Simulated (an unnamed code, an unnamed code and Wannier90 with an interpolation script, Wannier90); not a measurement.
# SiC (F-43m): quasiparticle bands by Wannier interpolation, part 2 of 3

Wanted: quasiparticle gap and band widths of SiC (F-43m) over the whole zone.

unnamed code; LDA, Wannier functions and G0W0, plane waves, PAW. Known limits of the many-body steps: not at the basis limit.

So far. Step 2 (LDA bands): The gap is indirect, with the least direct gap 3.19 eV higher.

## Step 4: Wannier functions by Wannier90 (C:2s C:2p Si:3s Si:3p) on 10×10×10

Localised functions give a small Hamiltonian that interpolates between mesh points at no cost.

This step: maximally localised Wannier functions from the overlaps of LDA states (plane waves, PAW).

w.win reads:

```
num_iter = 1200
conv_tol = 1.0e-8
conv_window = 5
dis_num_iter = 4000
dis_conv_tol = 1.0e-8
dis_mix_ratio = 0.7
write_hr = true
use_ws_distance = false
num_print_cycles = 50
! dft wannier90 interface
! projections by site (counted from 0) and shell: 1 2S, 1 2P, 0 3S, 0 3P
! states of the run's bands (counted from 1): 1-11
num_bands = 11
num_wann  = 8
dis_win_min = -6.22
dis_win_max = 24.28
dis_froz_min = -6.22
dis_froz_max = 13.56
guiding_centres = true

begin unit_cell_cart
Ang
                      0.0                    2.179                    2.179
                    2.179                      0.0                    2.179
                    2.179                    2.179                      0.0
end unit_cell_cart

begin atoms_frac
Si                       0.0                      0.0                      0.0
C                       0.75                     0.75                     0.75
end atoms_frac

mp_grid = 10 10 10

[... the mesh's points ...]
```

The run is started by

```
OMP_NUM_THREADS=1 mpirun -n 8 wannier90.x w > wannier90.x.log
```

The log of the run:

```text
TEM
                                    ------

                              Lattice Vectors (Ang)
                    a_1     0.000000   2.179000   2.179000
                    a_2     2.179000   0.000000   2.179000
                    a_3     2.179000   2.179000   0.000000

                   Unit Cell Volume:      20.69196  (Ang^3)

                        Reciprocal-Space Vectors (Ang^-1)
                    b_1    -1.441759   1.441759   1.441759
                    b_2     1.441759  -1.441759   1.441759
                    b_3     1.441759   1.441759  -1.441759

 *----------------------------------------------------------------------------*
 |   Site       Fractional Coordinate          Cartesian Coordinate (Ang)     |
 +----------------------------------------------------------------------------+
 | si   1   0.00000   0.00000   0.00000   |    0.00000   0.00000   0.00000    |
 | c    1   0.75000   0.75000   0.75000   |    3.26850   3.26850   3.26850    |
 *----------------------------------------------------------------------------*
                                ------------
                                K-POINT GRID
                                ------------

             Grid size = 10 x 10 x 10      Total points = 1000

 *---------------------------------- MAIN ------------------------------------*
 |  Number of Wannier Functions               :                 8             |
 |  Number of Objective Wannier Functions     :                 8             |
 |  Number of input Bloch states              :                11             |
 |  Output verbosity (1=low, 5=high)          :                 1             |
 |  Timing Level (1=low, 5=high)              :                 1             |
 |  Optimisation (0=memory, 3=speed)          :                 3             |
 |  Length Unit                               :               Ang             |
 |  Post-processing setup (write *.nnkp)      :                 F             |
 |  Using Gamma-only branch of algorithms     :                 F             |
 *----------------------------------------------------------------------------*
 *------------------------------- WANNIERISE ---------------------------------*
 |  Total number of iterations                :              1200             |
 |  Number of CG steps before reset           :                 5             |
 |  Trial step length for line search         :             2.000             |
 |  Convergence tolerence                     :         0.100E-07             |
 |  Convergence window                        :                 5             |
 |  Iterations between writing output         :                50             |
 |  Iterations between backing up to disk     :               100             |
 |  Write r^2_nm to file                      :                 F             |
 |  Write xyz WF centres to file              :                 F             |
 |  Write on-site energies <0n|H|0n> to file  :                 F             |
 |  Use guiding centre to control phases      :                 T             |
 |  Use phases for initial projections        :                 F             |
 |  Iterations before starting guiding centres:                 0             |
 |  Iterations between using guiding centres  :                 1             |
 *----------------------------------------------------------------------------*
 *------------------------------- DISENTANGLE --------------------------------*
 |  Using band disentanglement                :                 T             |
 |  Total number of iterations                :              4000             |
 |  Mixing ratio                              :             0.700             |
 |  Convergence tolerence                     :         1.000E-08             |
 |  Convergence window                        :                 3             |
 *----------------------------------------------------------------------------*
 *-------------------------------- PLOTTING ----------------------------------*
 |  Plotting Hamiltonian in WF basis          :                 T             |
 *----------------------------------------------------------------------------*

 *---------------------------------- K-MESH ----------------------------------*
 +----------------------------------------------------------------------------+
 |                    Distance to Nearest-Neighbour Shells                    |
 |                    ------------------------------------                    |
 |          Shell             Distance (Ang^-1)          Multiplicity         |
 |          -----             -----------------          ------------         |
 |             1                   0.249720                      8            |
 |             2                   0.288352                      6            |
 |             3                   0.407791                     12            |
 |             4                   0.478177                     24            |
 |             5                   0.499440                      8            |
 |             6                   0.576704                      6            |
 |             7                   0.628448                     24            |
 |             8                   0.644774                     24            |
[...]
+----------------------------------------------------------------------------+
 |                              Energy  Windows                               |
 |                              ---------------                               |
 |                   Outer:   -6.22000  to   24.28000  (eV)                   |
 |                   Inner:   -6.22000  to   13.56000  (eV)                   |
 +----------------------------------------------------------------------------+
   Number of target bands to extract:    8

                   Unitarised projection of Wannier functions
                   ------------------------------------------
   A_mn = <psi_m|g_n> --> S = A.A^+ --> U = S^-1/2.A
   In dis_project... done
   Using an inner window (linner = T)
   In dis_proj_froz... done

                   Extraction of optimally-connected subspace
                   ------------------------------------------
 +---------------------------------------------------------------------+<-- DIS
 |  Iter     Omega_I(i-1)      Omega_I(i)      Delta (frac.)           |<-- DIS
 +---------------------------------------------------------------------+<-- DIS
       1      10.06292454       9.38677637       7.203E-02              <-- DIS
       2       9.46245835       9.15804716       3.324E-02              <-- DIS
       3       9.21085361       9.04188516       1.869E-02              <-- DIS
      50       8.80977607       8.80974131       3.946E-06              <-- DIS
     100       8.80964511       8.80964232       3.166E-07              <-- DIS
     150       8.80964219       8.80964203       1.803E-08              <-- DIS

             <<<      Delta < 1.000E-08  over  3 iterations     >>>
             <<< Disentanglement convergence criteria satisfied >>>

        Final Omega_I     8.80964203 (Ang^2)

 +----------------------------------------------------------------------------+

 Writing checkpoint file w.chk... done

 *------------------------------- WANNIERISE ---------------------------------*
 +--------------------------------------------------------------------+<-- CONV
 | Iter  Delta Spread     RMS Gradient      Spread (Ang^2)            |<-- CONV
 +--------------------------------------------------------------------+<-- CONV

 ------------------------------------------------------------------------------
 Initial State
  WF centre and spread    1  (  3.268500,  3.268500,  3.268500 )     1.85297537
  WF centre and spread    2  (  3.268500,  3.268500,  3.268500 )     1.44748915
  WF centre and spread    3  (  3.268500,  3.268500,  3.268500 )     1.44748915
  WF centre and spread    4  (  3.268500,  3.268500,  3.268500 )     1.44748915
  WF centre and spread    5  (  0.000000, -0.000000, -0.000000 )     1.91977997
  WF centre and spread    6  ( -0.000000,  0.000000, -0.000000 )     2.44187846
  WF centre and spread    7  (  0.000000, -0.000000, -0.000000 )     2.44187846
  WF centre and spread    8  (  0.000000, -0.000000,  0.000000 )     2.44187846
  Sum of centres and spreads ( 13.074000, 13.074000, 13.074000 )    15.44085816

      0     0.154E+02     0.0000000000       15.4408581602       0.59  <-- CONV
        O_D=      0.1957624 O_OD=      6.4354537 O_TOT=     15.4408582 <-- SPRD
 ------------------------------------------------------------------------------
 Cycle:      1
  WF centre and spread    1  (  3.268500,  3.268500,  3.268500 )     1.53142770
  WF centre and spread    2  (  3.268500,  3.268500,  3.268500 )     1.40327474
[...]
Sum of centres and spreads ( 13.074000, 13.074000, 13.074000 )    14.74192161

      1    -0.699E+00     0.2134232373       14.7419216104       0.61  <-- CONV
        O_D=      0.1935934 O_OD=      5.7386861 O_TOT=     14.7419216 <-- SPRD
 Delta: O_D= -0.2168990E-02 O_OD= -0.6967676E+00 O_TOT= -0.6989365E+00 <-- DLTA
 ------------------------------------------------------------------------------
 Cycle:     50
[...]
Sum of centres and spreads ( 13.074000, 13.074000, 13.074000 )    13.71826890

     50    -0.111E-05     0.0004124195       13.7182688988       1.11  <-- CONV
        O_D=      0.1788312 O_OD=      4.7297957 O_TOT=     13.7182689 <-- SPRD
 Delta: O_D= -0.4424805E-04 O_OD=  0.4313463E-04 O_TOT= -0.1113422E-05 <-- DLTA
 ------------------------------------------------------------------------------

             <<<     Delta < 1.000E-08  over  5 iterations     >>>
             <<< Wannierisation convergence criteria satisfied >>>

 Final State
[...]
WF centre and spread    4  (  3.268500,  3.268500,  3.268500 )     1.30908312
  WF centre and spread    5  (  0.000000,  0.000000,  0.000000 )     1.54220616
  WF centre and spread    6  ( -0.000000,  0.000000, -0.000000 )     2.45965563
  WF centre and spread    7  (  0.000000, -0.000000, -0.000000 )     2.45965563
  WF centre and spread    8  (  0.000000, -0.000000,  0.000000 )     2.45965563
  Sum of centres and spreads ( 13.074000, 13.074000, 13.074000 )    13.71826413

         Spreads (Ang^2)       Omega I      =     8.809642032
        ================       Omega D      =     0.178813484
                               Omega OD     =     4.729808615
    Final Spread (Ang^2)       Omega Total  =    13.718264131
 ------------------------------------------------------------------------------

 Writing checkpoint file w.chk... done

 *---------------------------------------------------------------------------*
 |                               PLOTTING                                    |
 *---------------------------------------------------------------------------*

 All done: wannier90 exiting
```

Hardware: 8 MPI ranks of Arm Neoverse V2, shared host.

This step gave:

| Property | Result |
| --- | --- |
| gauge-invariant spread | 8.810 Å² |
| diagonal spread | 0.1788 Å² |
| off-diagonal spread | 4.730 Å² |
| total spread | 13.72 Å² |
| disentanglement steps | 163 |
| r.m.s. interpolation error | 0.004141 eV |
| r.m.s. error near the gap | 0.005559 eV |

Near the gap the model misses directly solved bands by 5.6 meV r.m.s. and by 26 meV at most in the window tested. This tests the starting bands, not the corrections carried with them.

Wannier functions, by row:

| function | x (Å) | y (Å) | z (Å) | spread (Å²) | nearest atom | distance (Å) |
| --- | --- | --- | --- | --- | --- | --- |
| 1 | 3.268 | 3.268 | 3.268 | 0.87 | C2 | 0 |
| 2 | 3.268 | 3.268 | 3.268 | 1.309 | C2 | 0 |
| 3 | 3.268 | 3.268 | 3.268 | 1.309 | C2 | 0 |
| 4 | 3.268 | 3.268 | 3.268 | 1.309 | C2 | 0 |
| 5 | 0 | 0 | 0 | 1.542 | Si1 | 0 |
| 6 | 0 | 0 | 0 | 2.46 | Si1 | 0 |
| 7 | 0 | 0 | 0 | 2.46 | Si1 | 0 |
| 8 | 0 | 0 | 0 | 2.46 | Si1 | 0 |

Frozen up to 4.32 eV; above it the model need not follow the bands. The electronic bands at the labelled points (eV, zero at the valence-band top; v1 is the highest filled band, c1 the lowest empty one):

| point | v4 | v3 | v2 | v1 | c1 | c2 | c3 | c4 |
| --- | --- | --- | --- | --- | --- | --- | --- | --- |
| Γ | -15.32 | 0.00 | 0.00 | 0.00 | 6.27 | 7.20 | 7.20 | 7.20 |
| halfway | -13.71 | -3.30 | -1.94 | -1.94 | 3.97 | 7.76 | 10.44 | 10.44 |
| X | -10.22 | -7.82 | -3.19 | -3.19 | 1.32 | 4.19 | 13.82 | 13.82 |
| halfway | -10.16 | -7.66 | -4.24 | -3.04 | 2.05 | 7.05 | 13.16 | 13.38 |
| U | -10.22 | -7.28 | -5.58 | -2.60 | 3.02 | 9.05 | 11.69 | 12.35 |
| jump to K | -10.22 | -7.28 | -5.58 | -2.60 | 3.02 | 9.05 | 11.69 | 12.35 |
| halfway | -13.54 | -4.44 | -2.94 | -0.54 | 6.68 | 7.79 | 8.16 | 8.98 |
| Γ | -15.32 | 0.00 | 0.00 | 0.00 | 6.27 | 7.20 | 7.20 | 7.20 |
| halfway | -14.12 | -4.27 | -0.61 | -0.61 | 5.93 | 7.88 | 7.88 | 9.25 |
| L | -11.70 | -8.55 | -1.06 | -1.06 | 5.38 | 7.14 | 7.14 | 9.91 |
| halfway | -11.04 | -7.84 | -3.71 | -2.27 | 5.20 | 7.38 | 10.06 | 11.18 |
| W | -9.97 | -7.03 | -5.01 | -4.70 | 5.12 | 9.33 | 9.38 | 14.00 |
| halfway | -10.10 | -7.51 | -4.08 | -4.06 | 3.02 | 7.99 | 11.81 | 13.92 |
| X | -10.22 | -7.82 | -3.19 | -3.19 | 1.32 | 4.19 | 13.82 | 13.82 |

The same for Kohn-Sham, solved directly:

| point | v4 | v3 | v2 | v1 | c1 | c2 | c3 | c4 |
| --- | --- | --- | --- | --- | --- | --- | --- | --- |
| Γ | -15.32 | 0.00 | 0.00 | 0.00 | 6.27 | 7.20 | 7.20 | 7.20 |
| X | -10.22 | -7.82 | -3.19 | -3.19 | 1.32 | 4.19 | 13.82 | 13.82 |
| U | -10.22 | -7.28 | -5.57 | -2.60 | 3.04 | 7.65 | 11.70 | 12.30 |
| K | -10.22 | -7.28 | -5.57 | -2.60 | 3.04 | 7.65 | 11.70 | 12.30 |
| Γ | -15.32 | 0.00 | 0.00 | 0.00 | 6.27 | 7.20 | 7.20 | 7.20 |
| L | -11.70 | -8.55 | -1.06 | -1.06 | 5.38 | 7.14 | 7.14 | 9.91 |
| W | -9.97 | -7.04 | -5.02 | -4.71 | 5.14 | 9.33 | 9.36 | 9.62 |
| X | -10.22 | -7.82 | -3.19 | -3.19 | 1.32 | 4.19 | 13.82 | 13.82 |

The first set of electronic bands as a text plot (rows in eV, shown from -8.0 to 7.2 only):

```
    6.9 |+++      ++   +        ++++++++        ++++++
    6.2 |+++                   +     ++++++++
    5.6 |   +                                +++++++++         +
    5.0 |    ++     + +      ++                       ++++++
    4.3 |            +      +                               +   +
    3.7 |      +           +                                 +
    3.1 |       +        ++
    2.4 |        +      +                                     +
    1.8 |         ++   +                                       +
    1.2 |           +++                                         +
    0.5 |
   -0.1 |**                      **********
   -0.7 |  **                  **   *    * *****
   -1.4 |   ***              **   ***           *****
   -2.0 |      *           **    ***      *        * **
   -2.6 |    ** **      ***                         *  *
   -3.3 |      *  ******        **         *         *  *      **
   -3.9 |                      *                      *       *
   -4.5 |       *      *     ** *           *          * *****
   -5.2 |        *      **  *  *             *          ****
   -5.8 |                 **
   -6.4 |         **        ***               *
   -7.1 |           *    ***                            *****
   -7.7 |            ****                      *      **     ****
         Γ           X  U|K            Γ         L        W     X
```

[end of part 2 of 3]

[Paths, hosts, dates, memory and timing lines, banners, echoed tables and standing remarks are left out of the program output.]

[Logs are printed without paths, hosts, clocks, repeated set-up lines and the standing remarks that a program may print on its own settings, such as how far it seeks lower states.]

[Runs of the session that timed out or met a known fault of the program may be left out.]

[Hosts, paths, dates, database ids (printed as entryN), source tags and the programs' standing remarks are cut or masked in the printed files.]
